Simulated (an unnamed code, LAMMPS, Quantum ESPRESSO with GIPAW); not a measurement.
# From local structure to NMR parameters in Al8Ba3O15

The model is an aluminate glass of 26 atoms, Al8Ba3O15, relaxed by DFT.

```tsv
atom	surroundings	mean bond (Å)
Ba9	Ba[7]	2.828
Ba10	Ba[9]	2.852
Ba11	Ba[8]	2.801
```

Q: Estimate the NMR parameters of these atoms (PBE; GIPAW shieldings, PAW field gradients).

σ_iso holds no macroscopic shape term. C_Q is for 137Ba.

```tsv
atom	σ_iso (ppm)	span (ppm)	C_Q (MHz)	η_Q
Ba9	4977	443	145.7	0.37
Ba10	4969	329	75.8	0.68
Ba11	4842	613	-98.6	0.74
```

The shares of structural units belong to this one small cell, cooled at 20 K/ps, and are not those of a real glass; strain and the lack of motion tend to raise C_Q of tetrahedral and modifier sites. The cell's shape was held, which leaves principal stresses that differ by up to 6.5 GPa. The cell is left under a pressure of 6.7 GPa by the relaxation at fixed volume, which shifts bonds, angles and the values that follow them. Spin-orbit coupling is missing, which matters for the heavy atoms and their light neighbours. The response used a single k-point, (¼, ¼, ¼). In tests on three oxide cells of about 25 atoms that left errors of 1 to 3.5 ppm on Si and Al, under 1 ppm on B, Li and H and 5 to 12 ppm on O (r.m.s., against a shifted 2×2×2 mesh); other nuclei were not tested. Spans missed by up to 10 ppm on Si and Al and by tens of ppm on O, so none are given for anions.

Simulated data, not a measurement (program: the unnamed code and Quantum ESPRESSO with GIPAW).

Wall times in the study that this comes from, which may hold more runs than are used here (Ba3Al8O15, 26 atoms), on shared hosts:

| program | run | level | k-mesh | cutoff | hardware | wall time |
| --- | --- | --- | --- | --- | --- | --- |
| LAMMPS | dynamics of 102670 steps in all | – | – | – | 1 thread of Intel Xeon at 2.30GHz | – |
| unnamed code | relaxation of atoms | PBE | 2×2×2 | 420 eV | 4 threads of Arm Neoverse V1 | 37 s |
| unnamed code | SCF and fields at the nuclei | PBE | 2×2×2 | 420 eV | 2 threads of Intel Xeon at 2.30GHz | 8.8 s |
| Quantum ESPRESSO's pw.x | SCF | PBE | 1×1×1 | 50 Ry | 4 MPI ranks of Arm Neoverse V1 | – |
| Quantum ESPRESSO's gipaw.x | NMR shieldings | PBE | 1×1×1 | 50 Ry | 4 MPI ranks of Arm Neoverse V1 | – |
| Quantum ESPRESSO's pw.x | SCF (altered settings) | PBE | 1×1×1 | 50 Ry | 4 MPI ranks of Arm Neoverse V1 | – |

Each time is that of one step. Some steps read the files of earlier runs, which need not all be listed here.

[Logs are printed without paths, hosts, clocks, repeated set-up lines and the standing remarks that a program may print on its own settings, such as how far it seeks lower states.]

[Hosts, paths, dates, database ids (printed as entryN), source tags and the programs' standing remarks are cut or masked in the printed files.]

[Where a shifted k mesh is named, it is that of the shielding runs; field gradients and relaxations by the unnamed code can have run on the unshifted mesh.]

[This study's Quantum ESPRESSO runs used a patched development version (8.0dev).]
